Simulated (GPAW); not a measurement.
# AgCl (Chlorargyrite): G0W0 with GPAW, start to end

How does a plane-wave GW calculation on AgCl (Chlorargyrite) run from the first input to the gap?

Method: LDA and many-body steps on it, plane waves, in GPAW 26.7.0.

Report form: inputs, costs, results and the conclusion, without the logs.

The database entry behind the starting cell differs from other determinations of this structure, so it need not match the best structure at room temperature.

## 1. Set-up

The structure is cubic, space group Fm-3m (No. 225). The conventional cell has a = 5.470 Å, b = 5.470 Å, c = 5.470 Å, α = 90.00°, β = 90.00°, γ = 90.00°. Ag has 6 Cl at 2.74 Å nearest. Nearest to Cl lie 6 Ag at 2.74 Å. Farther neighbours, and contacts between anions beyond the nearest, are not listed.

Coordinates:

```
Ag Cl
1.0
     0.00000    2.73500    2.73500
     2.73500    0.00000    2.73500
     2.73500    2.73500    0.00000
Ag Cl
1 1
Cartesian
  0.0000 0.0000 0.0000
  2.7350 2.7350 2.7350
```

The cell and positions come from the Crystallography Open Database and are kept as given unless a step says otherwise.

## 2. Ground state

This step: GPAW 26.7.0; DFT, LDA, plane waves, PAW.

The ground-state density comes first.

run.py reads:

```python
import json
import numpy as np
from gpaw.mpi import world
from ase import Atoms
from gpaw import GPAW, PW, FermiDirac

atoms = Atoms(['Ag', 'Cl'],
    cell=[[0.0000000000, 2.7350000000, 2.7350000000],
      [2.7350000000, 0.0000000000, 2.7350000000],
      [2.7350000000, 2.7350000000, 0.0000000000]],
    scaled_positions=[[0.0000000000, 0.0000000000, 0.0000000000],
      [0.5000000000, 0.5000000000, 0.5000000000]],
    pbc=(True, True, True))
calc = GPAW(mode=PW(450),
    xc='LDA',
    kpts={'size': (8, 8, 8), 'gamma': True},
    occupations=FermiDirac(0.001),
    nbands=-7,
    convergence={'density': 1e-6, 'bands': -3},
    maxiter=100,
    txt='gs.txt')
atoms.calc = calc
res = {'energy': atoms.get_potential_energy()}
kpts = calc.get_ibz_k_points()
res['kpts'] = kpts
res['eigenvalues'] = [calc.get_eigenvalues(kpt=k) for k in range(len(kpts))]
res['n_electrons'] = calc.get_number_of_electrons()
calc.write('gs.gpw')

if world.rank == 0:
    with open('result.json', 'w') as f:
        json.dump(res, f, default=lambda x: x.tolist())
```

Run with:

```console
$ mpirun -n 4 gpaw python run.py
```

Wall time 3.3 s (4 MPI ranks of AMD EPYC 9R45, shared host); peak memory 0.59 GiB.

Read from the output:

```
total energy               : -6.847 eV
gap                        : 0.5973 eV
k of the valence top       : 0.5, 0.5, 0.5
k of the conduction bottom : 0, 0, 0
least direct gap           : 3.084 eV
```

The gap is indirect, with the least direct gap 2.49 eV higher.

## 3. Empty states on the mesh, 4×4×4 mesh, 139 bands

The sums over transitions need many empty states on a uniform mesh; this step solves for them.

run.py reads:

```python
import json
import numpy as np
from gpaw.mpi import world
from gpaw import GPAW

calc = GPAW('gs.gpw').fixed_density(kpts={'size': (4, 4, 4), 'gamma': True},
    parallel={'domain': 1, 'band': 1},
    txt='nscf.txt')
calc.diagonalize_full_hamiltonian(nbands=139)
calc.write('full.gpw', mode='all')
res = {}
kpts = calc.get_ibz_k_points()
res['kpts'] = kpts
res['eigenvalues'] = [calc.get_eigenvalues(kpt=k) for k in range(len(kpts))]
res['n_electrons'] = calc.get_number_of_electrons()

if world.rank == 0:
    with open('result.json', 'w') as f:
        json.dump(res, f, default=lambda x: x.tolist())
```

Run with:

```console
$ mpirun -n 4 gpaw python run.py
```

It took 3.5 s on 4 MPI ranks; peak memory 0.56 GiB; 13 s of CPU time.

Numbers from this step:

- gap: 0.5973 eV
- k of the valence top: 0.5, 0.5, 0.5
- k of the conduction bottom: 0, 0, 0
- least direct gap: 3.099 eV
- k points computed: 8
- lowest point of the top converged band, above the valence top: 111.7858 eV

On this mesh the gap is 0.597 eV.

## 4. Screening and self-energy, 4×4×4 mesh, 129 bands, screening to 125 eV

G0W0 replaces the xc potential by the self-energy, built once from these orbitals. Only a window of levels is corrected, while the sums run over the empty bands that the input names.

This step: G0W0 on LDA, plane waves, PAW.

run.py reads:

```python
import json
import numpy as np
from gpaw.mpi import world
from gpaw.response.g0w0 import G0W0

gw = G0W0('full.gpw',
    filename='gw',
    kpts=[0, 7],
    bands=(10, 14),
    ecut=125,
    nbands=129,
    integrate_gamma='WS',
    ppa=True)
gw.calculate()
res = {mode: {k: v for k, v in r.items() if k != 'sigma_eskwn'}
       for mode, r in gw.all_results.items()}

if world.rank == 0:
    with open('result.json', 'w') as f:
        json.dump(res, f, default=lambda x: x.tolist())
```

Run with:

```console
$ mpirun -n 4 gpaw python run.py
```

Wall time 13 s (4 MPI ranks); peak memory 1.1 GiB.

Numbers from this step:

* G0W0 gap on the mesh: 1.821 eV
* least direct G0W0 gap on the computed points: 4.606 eV
* Z at the valence top: 0.7915
* Z at the conduction bottom: 0.8230
* starting gap on the mesh: 0.5973 eV
* k of the valence top: 0.5, 0.5, 0.5
* k of the conduction bottom: 0, 0, 0

The gap on the mesh goes from 0.60 eV to 1.82 eV, a correction of +1.22 eV.

Limits: finite bands, cutoff and mesh; d shell near the gap, gap tends to lie low; no spin-orbit coupling; coarse k mesh. v1 is the top filled band, c1 the lowest empty one. Levels before and after the correction, in eV, zero at the valence-band top of each column:

|  | conduction bottom | valence top |
| --- | --- | --- |
| Kohn-Sham | 0.60 | 0.00 |
| G0W0 | 1.82 | 0.00 |

|  | level | energy (eV) |
| --- | --- | --- |
| Kohn-Sham | Γ v2-v1 | -2.502 |
| Kohn-Sham | Γ c1 | 0.597 |
| Kohn-Sham | Γ c2 | 10.548 |
| Kohn-Sham | (0.5 0.5 0.5) v2-v1 | 0.000 |
| Kohn-Sham | (0.5 0.5 0.5) c1 | 3.815 |
| Kohn-Sham | (0.5 0.5 0.5) c2 | 6.528 |
| G0W0 | Γ v2-v1 | -2.785 |
| G0W0 | Γ c1 | 1.821 |
| G0W0 | Γ c2 | 12.052 |
| G0W0 | (0.5 0.5 0.5) v2-v1 | 0.000 |
| G0W0 | (0.5 0.5 0.5) c1 | 4.924 |
| G0W0 | (0.5 0.5 0.5) c2 | 8.275 |

## 5. Where the time went

Times are wall times on 4 MPI ranks of AMD EPYC 9R45, shared host, good to a factor of about two.

| step | time | share | memory (GiB) |
| --- | --- | --- | --- |
| ground state | 3.3 s | 17 % | 0.59 |
| empty states on the mesh | 3.5 s | 18 % | 0.56 |
| screening and self-energy | 13 s | 65 % | 1.1 |

## 6. Results

```json
{"LDA gap": "0.60 eV, indirect", "G0W0 gap on the mesh": "1.82 eV", "GW settings": "4×4×4 mesh, 129 bands, screening to 125 eV, Godby-Needs plasmon pole", "known limits": "short of the basis limit; d shell near the gap, gap tends to lie low; no spin-orbit coupling; coarse k mesh"}
```

In words: G0W0 moves the gap on the mesh from 0.60 eV to 1.82 eV (+1.22 eV), with Z of 0.79 and 0.82 at the edges. The dearest step here is «screening and self-energy». Bands and cutoff are finite, so the gap stands short of the basis limit, usually by up to a few tenths of an eV; the mesh is an error of its own. In this program the long-wavelength screening can come out low in d oxides and layered crystals. The 4×4×4 mesh is coarse for this cell, which bears on the long-range parts of exchange and screening. A d shell, filled or nearly so, lies near the gap. One-shot GW converges very slowly in bands there, not always from below, and on a semilocal start the gap tends to come out low; starts rich in exact exchange can overshoot instead. The many-body steps are scalar-relativistic: spin-orbit coupling is not in them.

[Long decimals in the printed logs are rounded to 6 places.]

[Logs are printed without paths, hosts, clocks, repeated set-up lines and the standing remarks that a program may print on its own settings, such as how far it seeks lower states.]

[Paths, hosts, dates, memory and timing lines, banners, echoed tables and standing remarks are left out of the program output; an unnamed-code launch command may be rebuilt from the run's recorded settings. Measured values are a selection of at most five: reports struck by readers or far from the other reports are left out. None is set beside runs whose start may be inverted or whose files or cutoffs have a known fault.]

[Runs of the session that timed out or met a known fault of the program may be left out.]

[Hosts, paths, dates, database ids (printed as entryN), source tags and the programs' standing remarks are cut or masked in the printed files.]

[Where the starting crystal was built by hand or by swapping elements, it need not be the compound's stable phase.]
